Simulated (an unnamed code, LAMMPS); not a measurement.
# Li+ TFSI- in dimethyl carbonate at 350 K (140 atoms): a short ab initio trajectory, part 2 of 3

How do the atoms of Li+ TFSI- in dimethyl carbonate at 350 K (140 atoms) move, and what local order do they keep?

unnamed code; Kohn-Sham DFT, RPBE+D3(BJ), PAW (set soft_2), plane waves.

The cell: 2 N, 4 S, 35 O, 31 C, 12 F, 54 H and 2 Li. The network of contacts between molecules at the start is that of the classical potential that made the cell. The density was typed from a rule of thumb and may lie off the real one at this temperature. The Brillouin zone is sampled at Γ only, in a cell whose shortest periodic width is 12 Å.

So far. Step 3 (Single point at the start): Neighbours are counted within 1.34 Å (H-C), 1.73 Å (O-C), 1.88 Å (O-S), 2.52 Å (O-Li), 1.62 Å (C-F), 2.21 Å (C-S), 1.98 Å (S-N).

## (4) Dynamics at 350 K

A Nosé–Hoover thermostat steers the temperature while disturbing the dynamics little. The time step is 0.5 fs, short enough for the stretching of bonds to hydrogen.

The input, input.yaml:

```yaml
crystal:
  lattice:
    - [12.08162, 0.0, 0.0]
    - [0.0, 12.08162, 0.0]
    - [0.0, 0.0, 12.08162]
  atoms:
    [... the 140 atom lines of step 3 ...]
kpoints:
  mp_grid: { grid: [1, 1, 1] }
hamiltonian:
  xc: rpbe
  dispersion: d3bj
scf:
  occupations: { method: fermi_dirac, width: 0.025 }
output:
  forces: true
md:
  timestep: 0.5
  n_steps: 190
  ensemble: nvt_nose_hoover
  temperature: 350
  initial_velocities: maxwell_boltzmann
  seed: 1319
```

On the command line:

```bash
dft run input.yaml --threads 4 --pin off --max-ram 8192MiB --backend cpu --events-out ev --progress --plain --runs-dir out
```

Numbers of over 12 decimals in the logs are rounded to 6 here.

What it wrote:

```text
Warning: md: disabling space-group detection — thermal motion breaks the input geometry's symmetry, so no spatial operation reduces the k-mesh or symmetrises the density; time reversal is kept, so that k and −k are solved as one point where they differ and the mesh holds both, and exact exchange and, on two spinor components, a DFT+U term hold to it where the run has them: [...]
[...]
Crystal: 140 atoms, lattice volume = 1763.500 Å³
Basis set: ecut = 420 eV, 34457 PW (Γ), exchange–correlation on 162×162×162 points (8 copies of the dense FFT grid, shifted against one another)
Bands: 396, of which v1, the nominal top of the filled ones, is band 256 counted from 1 (255 counted from 0)
Symmetry: 1 space group operations
k-points: 1
[...]
SCF iter   1: F=—  HF=-43132.921484 eV  |F-HF|=—  |Δ(HF+E_count)|=         —  Δρ=6.20e-3  dr2=6.90e-1  ethr=1.77e-3  ⟨swp⟩=6.0  Hψ=1885  notcnv=0  defer=41
[...]
SCF iter  11: F=-43132.743579 eV  HF=-43132.743579 eV  |F-HF|=4.99e-9  |Δ(HF+E_count)|=   1.39e-8  Δρ=8.95e-7  dr2=1.75e-8  ethr=1.95e-11  ⟨swp⟩=4.0  Hψ=1090  notcnv=0
SCF 1 converged in 11 iterations: F = -43132.743579 eV  dr2 = 1.75e-8
[...]
md step     0: t =     0.00 fs  T =   350.0 K  F+E_penalty+E_count = -43132.74357884 eV  E_kin = 6.288499 eV  conserved = -43126.45507989 eV  (11 SCF iters)
[... from here on, the SCF cycles and remarks between the steps are left out ...]
md step     1: t =     0.50 fs  T =   355.7 K  F+E_penalty+E_count = -43132.84837359 eV  E_kin = 6.391707 eV  conserved = -43126.45666606 eV  (9 SCF iters, 3 dispersion substeps)
md step     2: t =     1.00 fs  T =   360.6 K  F+E_penalty+E_count = -43132.93682013 eV  E_kin = 6.479569 eV  conserved = -43126.45724503 eV  (9 SCF iters, 3 dispersion substeps)
md step     3: t =     1.50 fs  T =   364.0 K  F+E_penalty+E_count = -43132.99746497 eV  E_kin = 6.540665 eV  conserved = -43126.45677780 eV  (8 SCF iters, 3 dispersion substeps)
md step     4: t =     2.00 fs  T =   366.2 K  F+E_penalty+E_count = -43133.03491583 eV  E_kin = 6.579170 eV  conserved = -43126.45569457 eV  (8 SCF iters, 3 dispersion substeps)
md step     5: t =     2.50 fs  T =   367.8 K  F+E_penalty+E_count = -43133.06378905 eV  E_kin = 6.609203 eV  conserved = -43126.45449126 eV  (5 SCF iters, 3 dispersion substeps)
md step     6: t =     3.00 fs  T =   370.0 K  F+E_penalty+E_count = -43133.10106517 eV  E_kin = 6.647314 eV  conserved = -43126.45359498 eV  (4 SCF iters, 3 dispersion substeps)
md step     7: t =     3.50 fs  T =   373.2 K  F+E_penalty+E_count = -43133.15928065 eV  E_kin = 6.705706 eV  conserved = -43126.45333729 eV  (4 SCF iters, 3 dispersion substeps)
md step     8: t =     4.00 fs  T =   377.8 K  F+E_penalty+E_count = -43133.24143136 eV  E_kin = 6.787284 eV  conserved = -43126.45380535 eV  (4 SCF iters, 3 dispersion substeps)
md step     9: t =     4.50 fs  T =   383.2 K  F+E_penalty+E_count = -43133.33969166 eV  E_kin = 6.884446 eV  conserved = -43126.45477154 eV  (4 SCF iters, 3 dispersion substeps)
md step    10: t =     5.00 fs  T =   388.6 K  F+E_penalty+E_count = -43133.43879402 eV  E_kin = 6.982282 eV  conserved = -43126.45586930 eV  (9 SCF iters, 3 dispersion substeps)
md step    11: t =     5.50 fs  T =   393.2 K  F+E_penalty+E_count = -43133.52158166 eV  E_kin = 7.063904 eV  conserved = -43126.45682686 eV  (5 SCF iters, 3 dispersion substeps)
md step    12: t =     6.00 fs  T =   396.0 K  F+E_penalty+E_count = -43133.57344943 eV  E_kin = 7.114840 eV  conserved = -43126.45750428 eV  (4 SCF iters, 3 dispersion substeps)
md step    13: t =     6.50 fs  T =   396.6 K  F+E_penalty+E_count = -43133.58490629 eV  E_kin = 7.125730 eV  conserved = -43126.45776951 eV  (4 SCF iters, 3 dispersion substeps)
md step    14: t =     7.00 fs  T =   394.9 K  F+E_penalty+E_count = -43133.55376624 eV  E_kin = 7.094545 eV  conserved = -43126.45746555 eV  (4 SCF iters, 3 dispersion substeps)
md step    15: t =     7.50 fs  T =   391.2 K  F+E_penalty+E_count = -43133.48713489 eV  E_kin = 7.028341 eV  conserved = -43126.45664716 eV  (5 SCF iters, 3 dispersion substeps)
md step    16: t =     8.00 fs  T =   386.4 K  F+E_penalty+E_count = -43133.40002938 eV  E_kin = 6.941730 eV  conserved = -43126.45572471 eV  (4 SCF iters, 3 dispersion substeps)
md step    17: t =     8.50 fs  T =   381.3 K  F+E_penalty+E_count = -43133.30916549 eV  E_kin = 6.851078 eV  conserved = -43126.45505368 eV  (4 SCF iters, 3 dispersion substeps)
md step    18: t =     9.00 fs  T =   376.8 K  F+E_penalty+E_count = -43133.22755425 eV  E_kin = 6.769519 eV  conserved = -43126.45451817 eV  (4 SCF iters, 3 dispersion substeps)
md step    19: t =     9.50 fs  T =   373.3 K  F+E_penalty+E_count = -43133.16525429 eV  E_kin = 6.707295 eV  conserved = -43126.45393776 eV  (4 SCF iters, 3 dispersion substeps)
md step    20: t =    10.00 fs  T =   371.4 K  F+E_penalty+E_count = -43133.13115241 eV  E_kin = 6.672990 eV  conserved = -43126.45361715 eV  (9 SCF iters, 3 dispersion substeps)
md step    21: t =    10.50 fs  T =   371.2 K  F+E_penalty+E_count = -43133.12883098 eV  E_kin = 6.669729 eV  conserved = -43126.45401322 eV  (5 SCF iters, 3 dispersion substeps)
md step    22: t =    11.00 fs  T =   372.4 K  F+E_penalty+E_count = -43133.15079617 eV  E_kin = 6.690099 eV  conserved = -43126.45504376 eV  (4 SCF iters, 3 dispersion substeps)
md step    23: t =    11.50 fs  T =   373.9 K  F+E_penalty+E_count = -43133.18006744 eV  E_kin = 6.717757 eV  conserved = -43126.45606926 eV  (5 SCF iters, 3 dispersion substeps)
md step    24: t =    12.00 fs  T =   374.9 K  F+E_penalty+E_count = -43133.19942798 eV  E_kin = 6.736077 eV  conserved = -43126.45649593 eV  (4 SCF iters, 3 dispersion substeps)
[...]
md step   183: t =    91.50 fs  T =   359.7 K  F+E_penalty+E_count = -43133.43995930 eV  E_kin = 6.463417 eV  conserved = -43126.45613452 eV  (5 SCF iters, 3 dispersion substeps)
md step   184: t =    92.00 fs  T =   363.8 K  F+E_penalty+E_count = -43133.52122916 eV  E_kin = 6.537125 eV  conserved = -43126.45756202 eV  (4 SCF iters, 3 dispersion substeps)
md step   185: t =    92.50 fs  T =   366.5 K  F+E_penalty+E_count = -43133.57637066 eV  E_kin = 6.585701 eV  conserved = -43126.45792030 eV  (4 SCF iters, 3 dispersion substeps)
md step   186: t =    93.00 fs  T =   367.6 K  F+E_penalty+E_count = -43133.60055180 eV  E_kin = 6.604311 eV  conserved = -43126.45723497 eV  (4 SCF iters, 3 dispersion substeps)
md step   187: t =    93.50 fs  T =   367.6 K  F+E_penalty+E_count = -43133.60519232 eV  E_kin = 6.603831 eV  conserved = -43126.45607283 eV  (4 SCF iters, 3 dispersion substeps)
md step   188: t =    94.00 fs  T =   367.5 K  F+E_penalty+E_count = -43133.60917831 eV  E_kin = 6.602309 eV  conserved = -43126.45528100 eV  (4 SCF iters, 3 dispersion substeps)
md step   189: t =    94.50 fs  T =   368.1 K  F+E_penalty+E_count = -43133.62633846 eV  E_kin = 6.613185 eV  conserved = -43126.45524378 eV  (5 SCF iters, 3 dispersion substeps)
md step   190: t =    95.00 fs  T =   369.6 K  F+E_penalty+E_count = -43133.65963445 eV  E_kin = 6.639853 eV  conserved = -43126.45551554 eV  (9 SCF iters, 3 dispersion substeps)
SCF converged after 9 iterations
Free energy (F): -43133.659634 eV
[...]
Internal energy: -43133.659634 eV  (E = F + TS)
E sigma→0 (E₀):  -43133.659634 eV
Fermi energy:    1.509744 eV
[...]
--- Forces (eV/Å), atoms counted from 1 ---
  atom   1  N     -1.21265211     0.08453805     1.26202809
  atom   2  S     -1.94190506    -1.31559679     1.56728028
  atom   3  O      0.34697414     1.18672537    -0.86875991
  atom   4  O      0.21872103     0.07498002    -0.71715799
  atom   5  C      0.14181626    -2.27371107     0.81336745
  atom   6  F      1.23172237     0.51138058    -0.78560193
  atom   7  F      0.00097986     0.27598851     0.03353360
  atom   8  F      0.38713887     0.80045755    -0.25253396
  atom   9  S      1.50964284    -0.28870406     1.56221537
  atom  10  O     -0.40232676    -0.26558533    -0.05084558
  atom  11  O      0.64375087     1.30294062    -1.92084343
  atom  12  C      1.92385829     0.15946965    -0.33636900
  atom  13  F     -0.16439874    -1.43090243    -0.67462437
  atom  14  F     -1.28474724     0.48147251     1.12756789
[...]
atom 139  Li    -0.11514096    -0.20225769    -0.50678033
  atom 140  Li    -0.20325401    -0.02741850    -0.08280501
  max |Σ_I F_I| component: 6.04e-5 eV/Å
--- MD trajectory: 190 steps, t = 0.0 → 95.0 fs ---
  final state: T = 369.6 K   F+E_penalty+E_count = -43133.65963445 eV   E_kin = 6.639853 eV
  conserved energy: peak-to-peak 9.430e-3 eV (6.736e-5 eV/atom) over 95.0 fs
```

Elapsed: 35 min, on 4 threads of Arm Neoverse V1, shared host; peak memory 2.4 GiB.

The program notes that it switched symmetry off.

The trajectory, sampled:

| time (fs) | T (K) | potential (meV/atom) | conserved (meV/atom) |
| --- | --- | --- | --- |
| 0.0 | 350 | 0.0 | 0.00 |
| 6.5 | 397 | -6.0 | -0.02 |
| 12.5 | 375 | -3.3 | -0.01 |
| 19.0 | 373 | -3.1 | 0.00 |
| 25.5 | 365 | -2.1 | 0.01 |
| 31.5 | 382 | -4.5 | -0.01 |
| 38.0 | 367 | -2.6 | 0.00 |
| 44.5 | 374 | -3.7 | 0.00 |
| 50.5 | 405 | -8.0 | 0.01 |
| 57.0 | 400 | -7.7 | 0.00 |
| 63.5 | 377 | -5.1 | -0.02 |
| 69.5 | 377 | -5.4 | -0.01 |
| 76.0 | 399 | -8.7 | -0.01 |
| 82.5 | 403 | -9.7 | -0.01 |
| 88.5 | 365 | -5.4 | 0.00 |
| 95.0 | 370 | -6.5 | 0.00 |

Mean square displacement from the first frame to the last: N 0.13 Å², S 0.10 Å², O 0.18 Å², C 0.17 Å², F 0.21 Å², H 0.99 Å², Li 0.14 Å².

The mean square displacement by time lag:

| time lag (fs) | C (Å²) | F (Å²) | H (Å²) | Li (Å²) | N (Å²) | O (Å²) | S (Å²) |
| --- | --- | --- | --- | --- | --- | --- | --- |
| 0.5 | 1.9e-5 | 1.6e-5 | 2.2e-4 | 2.8e-5 | 1.5e-5 | 1.5e-5 | 1.0e-5 |
| 2.0 | 3.0e-4 | 2.6e-4 | 0.00343 | 4.4e-4 | 2.5e-4 | 2.5e-4 | 1.7e-4 |
| 4.0 | 0.00116 | 0.00103 | 0.0119 | 0.00176 | 9.7e-4 | 9.7e-4 | 6.6e-4 |
| 8.0 | 0.00405 | 0.00398 | 0.0315 | 0.00682 | 0.00370 | 0.00364 | 0.00249 |
| 10.0 | 0.00585 | 0.00608 | 0.0408 | 0.0104 | 0.00557 | 0.00546 | 0.00374 |
| 12.0 | 0.00779 | 0.00853 | 0.0511 | 0.0146 | 0.00768 | 0.00750 | 0.00516 |
| 14.0 | 0.00978 | 0.0113 | 0.0616 | 0.0192 | 0.00995 | 0.00971 | 0.00670 |
| 16.0 | 0.0118 | 0.0143 | 0.0703 | 0.0242 | 0.0123 | 0.0121 | 0.00832 |
| 20.0 | 0.0157 | 0.0210 | 0.0818 | 0.0348 | 0.0170 | 0.0171 | 0.0117 |
| 22.0 | 0.0178 | 0.0246 | 0.0903 | 0.0403 | 0.0192 | 0.0197 | 0.0134 |
| 24.0 | 0.0200 | 0.0283 | 0.104 | 0.0457 | 0.0214 | 0.0225 | 0.0150 |
| 25.5 | 0.0218 | 0.0312 | 0.117 | 0.0496 | 0.0230 | 0.0247 | 0.0163 |
| 27.5 | 0.0243 | 0.0352 | 0.136 | 0.0546 | 0.0250 | 0.0277 | 0.0180 |
| 31.5 | 0.0299 | 0.0435 | 0.176 | 0.0632 | 0.0290 | 0.0342 | 0.0214 |
| 33.5 | 0.0330 | 0.0478 | 0.198 | 0.0666 | 0.0310 | 0.0376 | 0.0231 |
| 35.5 | 0.0362 | 0.0522 | 0.222 | 0.0693 | 0.0332 | 0.0412 | 0.0249 |
| 37.5 | 0.0397 | 0.0566 | 0.245 | 0.0714 | 0.0355 | 0.0450 | 0.0266 |
| 39.5 | 0.0432 | 0.0612 | 0.266 | 0.0727 | 0.0379 | 0.0488 | 0.0284 |
| 43.5 | 0.0506 | 0.0706 | 0.303 | 0.0736 | 0.0435 | 0.0569 | 0.0321 |
| 45.5 | 0.0544 | 0.0754 | 0.324 | 0.0734 | 0.0467 | 0.0611 | 0.0340 |
| 47.5 | 0.0582 | 0.0803 | 0.347 | 0.0728 | 0.0501 | 0.0654 | 0.0361 |

The drift taken off is the plain mean over atoms, not the centre of mass, so with hydrogen in the cell the heavy atoms' values at short lags are too large.

Over the second half of 95 fs the temperature averages 387 K, falling from about 408 to 372 K (means over the first and last quarter of that half). The conserved energy stays within 0.067 meV/atom, peak to peak. From first frame to last H has the largest mean square displacement, 0.99 Å² at the end; the farthest move is 2.11 Å. The run spans 0.10 ps, too short for its means to be equilibrium values.

## (5) Local order late in the run

The g(r) is a mean over the second half; what follows it is taken at the last frame.

Bonds before and after, by the cutoffs listed below:

| pair | bonds before | bonds after | mean before (Å) | mean after (Å) | spread before (Å) | spread after (Å) |
| --- | --- | --- | --- | --- | --- | --- |
| H-C | 54 | 54 | 1.099 | 1.099 | 0.035 | 0.034 |
| O-C | 45 | 45 | 1.359 | 1.366 | 0.081 | 0.093 |
| O-S | 8 | 8 | 1.446 | 1.440 | 0.011 | 0.014 |
| C-F | 12 | 12 | 1.360 | 1.355 | 0.037 | 0.036 |
| C-S | 4 | 4 | 1.801 | 1.912 | 0.036 | 0.046 |
| S-N | 4 | 4 | 1.569 | 1.571 | 0.018 | 0.030 |

Density 1.30 g/cm³, 12.60 Å³ an atom.

Mean of 13 frames. g(r), total and by pair (bins of 0.2 Å):

| r (Å) | total | H-H | H-O | H-C | H-F | H-S | H-Li |
| --- | --- | --- | --- | --- | --- | --- | --- |
| 1.00 | 1.82 | 0.00 | 0.00 | 10.63 | 0.00 | 0.00 | 0.00 |
| 1.20 | 1.91 | 0.00 | 0.00 | 8.22 | 0.00 | 0.00 | 0.00 |
| 1.40 | 1.92 | 0.00 | 0.00 | 0.00 | 0.00 | 0.00 | 0.00 |
| 1.60 | 0.24 | 0.44 | 0.00 | 0.00 | 0.00 | 0.00 | 0.00 |
| 1.80 | 1.15 | 7.31 | 0.02 | 0.00 | 0.00 | 0.00 | 0.00 |
| 2.00 | 0.79 | 0.61 | 2.95 | 0.00 | 0.04 | 0.00 | 0.00 |
| 2.20 | 0.94 | 0.15 | 2.00 | 0.01 | 0.37 | 0.00 | 0.00 |
| 2.40 | 0.69 | 0.41 | 0.66 | 0.41 | 0.95 | 0.00 | 0.00 |
| 2.60 | 0.85 | 0.41 | 1.03 | 0.97 | 0.80 | 0.10 | 0.00 |
| 2.80 | 0.82 | 0.66 | 0.89 | 0.90 | 0.91 | 0.32 | 0.24 |
| 3.00 | 0.75 | 0.56 | 1.16 | 0.71 | 0.60 | 0.00 | 0.83 |
| 3.20 | 0.92 | 0.72 | 0.89 | 1.33 | 0.87 | 0.48 | 2.63 |
| 3.40 | 0.88 | 0.81 | 0.83 | 1.02 | 0.57 | 0.89 | 1.44 |
| 3.60 | 0.92 | 0.95 | 0.95 | 0.92 | 0.99 | 0.48 | 1.54 |
| 3.80 | 1.04 | 0.82 | 1.46 | 1.12 | 1.03 | 1.08 | 2.00 |
| 4.00 | 1.01 | 0.93 | 1.29 | 1.04 | 1.25 | 1.43 | 1.23 |
| 4.20 | 1.06 | 0.96 | 1.21 | 0.89 | 1.25 | 1.64 | 1.07 |
| 4.40 | 1.01 | 0.95 | 1.07 | 0.97 | 0.98 | 1.13 | 1.01 |
| 4.60 | 1.05 | 0.98 | 1.04 | 1.21 | 1.16 | 1.05 | 1.08 |
| 4.80 | 1.06 | 1.11 | 0.90 | 1.31 | 1.11 | 0.77 | 1.04 |
| 5.00 | 1.11 | 1.22 | 0.98 | 1.29 | 0.99 | 0.89 | 1.50 |
| 5.20 | 1.08 | 1.16 | 1.06 | 1.06 | 1.00 | 1.27 | 0.96 |
| 5.40 | 1.08 | 1.05 | 0.95 | 1.05 | 0.83 | 1.31 | 1.25 |
| 5.60 | 1.02 | 1.08 | 0.91 | 1.00 | 0.90 | 1.42 | 0.46 |
| 5.80 | 0.98 | 1.06 | 0.92 | 0.94 | 1.02 | 1.79 | 0.80 |

Bonds by pair of elements; cutoffs follow the first minimum of g(r), held within bounds set by covalent radii, and pairs that aren't listed don't count as bonded:

| pair A-B | cutoff (Å) | bonds | mean length (Å) | spread (Å) | shortest (Å) | B about A | A about B |
| --- | --- | --- | --- | --- | --- | --- | --- |
| H-C | 1.34 | 54 | 1.10 | 0.034 | 1.01 | 1 | 1.74 |
| O-C | 1.73 | 45 | 1.37 | 0.093 | 1.19 | 1.29 | 1.45 |
| O-S | 1.93 | 8 | 1.44 | 0.014 | 1.42 | 0.229 | 2 |
| O-Li | 2.58 | 8 | 2.03 | 0.064 | 1.91 | 0.229 | 4 |
| C-F | 1.62 | 12 | 1.35 | 0.036 | 1.29 | 0.387 | 1 |
| C-S | 2.21 | 4 | 1.91 | 0.046 | 1.85 | 0.129 | 1 |
| S-N | 2.08 | 4 | 1.57 | 0.03 | 1.53 | 1 | 2 |

The cutoff for O-Li falls short of the minimum of g(r), so counts run low and odd coordinations can be artefacts.

How many atoms have how many bonded neighbours:

| element | mean | 1 | 2 | 3 | 4 |
| --- | --- | --- | --- | --- | --- |
| C | 3.71 | 0 | 0 | 9 | 22 |
| F | 1 | 12 | 0 | 0 | 0 |
| H | 1 | 54 | 0 | 0 | 0 |
| Li | 4 | 0 | 0 | 0 | 2 |
| N | 2 | 0 | 2 | 0 | 0 |
| O | 1.74 | 9 | 26 | 0 | 0 |
| S | 4 | 0 | 0 | 0 | 4 |

Bond angles, per cent of each kind in bins of 5°:

| angle (°) | H-C-H | H-C-O | O-C-O | C-O-C | F-C-F |
| --- | --- | --- | --- | --- | --- |
| 95–100 | 1.8 | 1.8 | 0.0 | 0.0 | 0.0 |
| 100–105 | 11.1 | 13.0 | 3.7 | 0.0 | 41.7 |
| 105–110 | 42.6 | 48.1 | 22.2 | 0.0 | 50.0 |
| 110–115 | 27.8 | 29.6 | 7.4 | 38.9 | 8.3 |
| 115–120 | 14.8 | 7.4 | 0.0 | 38.9 | 0.0 |
| 120–125 | 1.8 | 0.0 | 33.3 | 16.7 | 0.0 |
| 125–130 | 0.0 | 0.0 | 29.6 | 5.6 | 0.0 |
| 130–135 | 0.0 | 0.0 | 3.7 | 0.0 | 0.0 |

Bond angles (no mean is given where the spread exceeds 20°):

| angle | count | mean (°) | spread (°) |
| --- | --- | --- | --- |
| H-C-H | 54 | 110 | 4.6 |
| H-C-O | 54 | 109 | 4 |
| O-C-O | 27 | 120 | 8.6 |
| C-O-C | 18 | 117 | 4.7 |
| F-C-F | 12 | 106 | 3.2 |

Bond length by coordination (bonds to H left out):

| element | coordination | atoms | mean bond length (Å) |
| --- | --- | --- | --- |
| C | 3 | 9 | 1.31 |
| C | 4 | 22 | 1.47 |
| O | 1 | 9 | 1.37 |
| O | 2 | 26 | 1.48 |

The H-C-H angle averages 110° with a spread of 5°.

(Part 2 of 3 ends here.)

[Logs are printed without paths, hosts, clocks, repeated set-up lines and the standing remarks that a program may print on its own settings, such as how far it seeks lower states.]

[Hosts, paths, dates, database ids (printed as entryN), source tags and the programs' standing remarks are cut or masked in the printed files.]
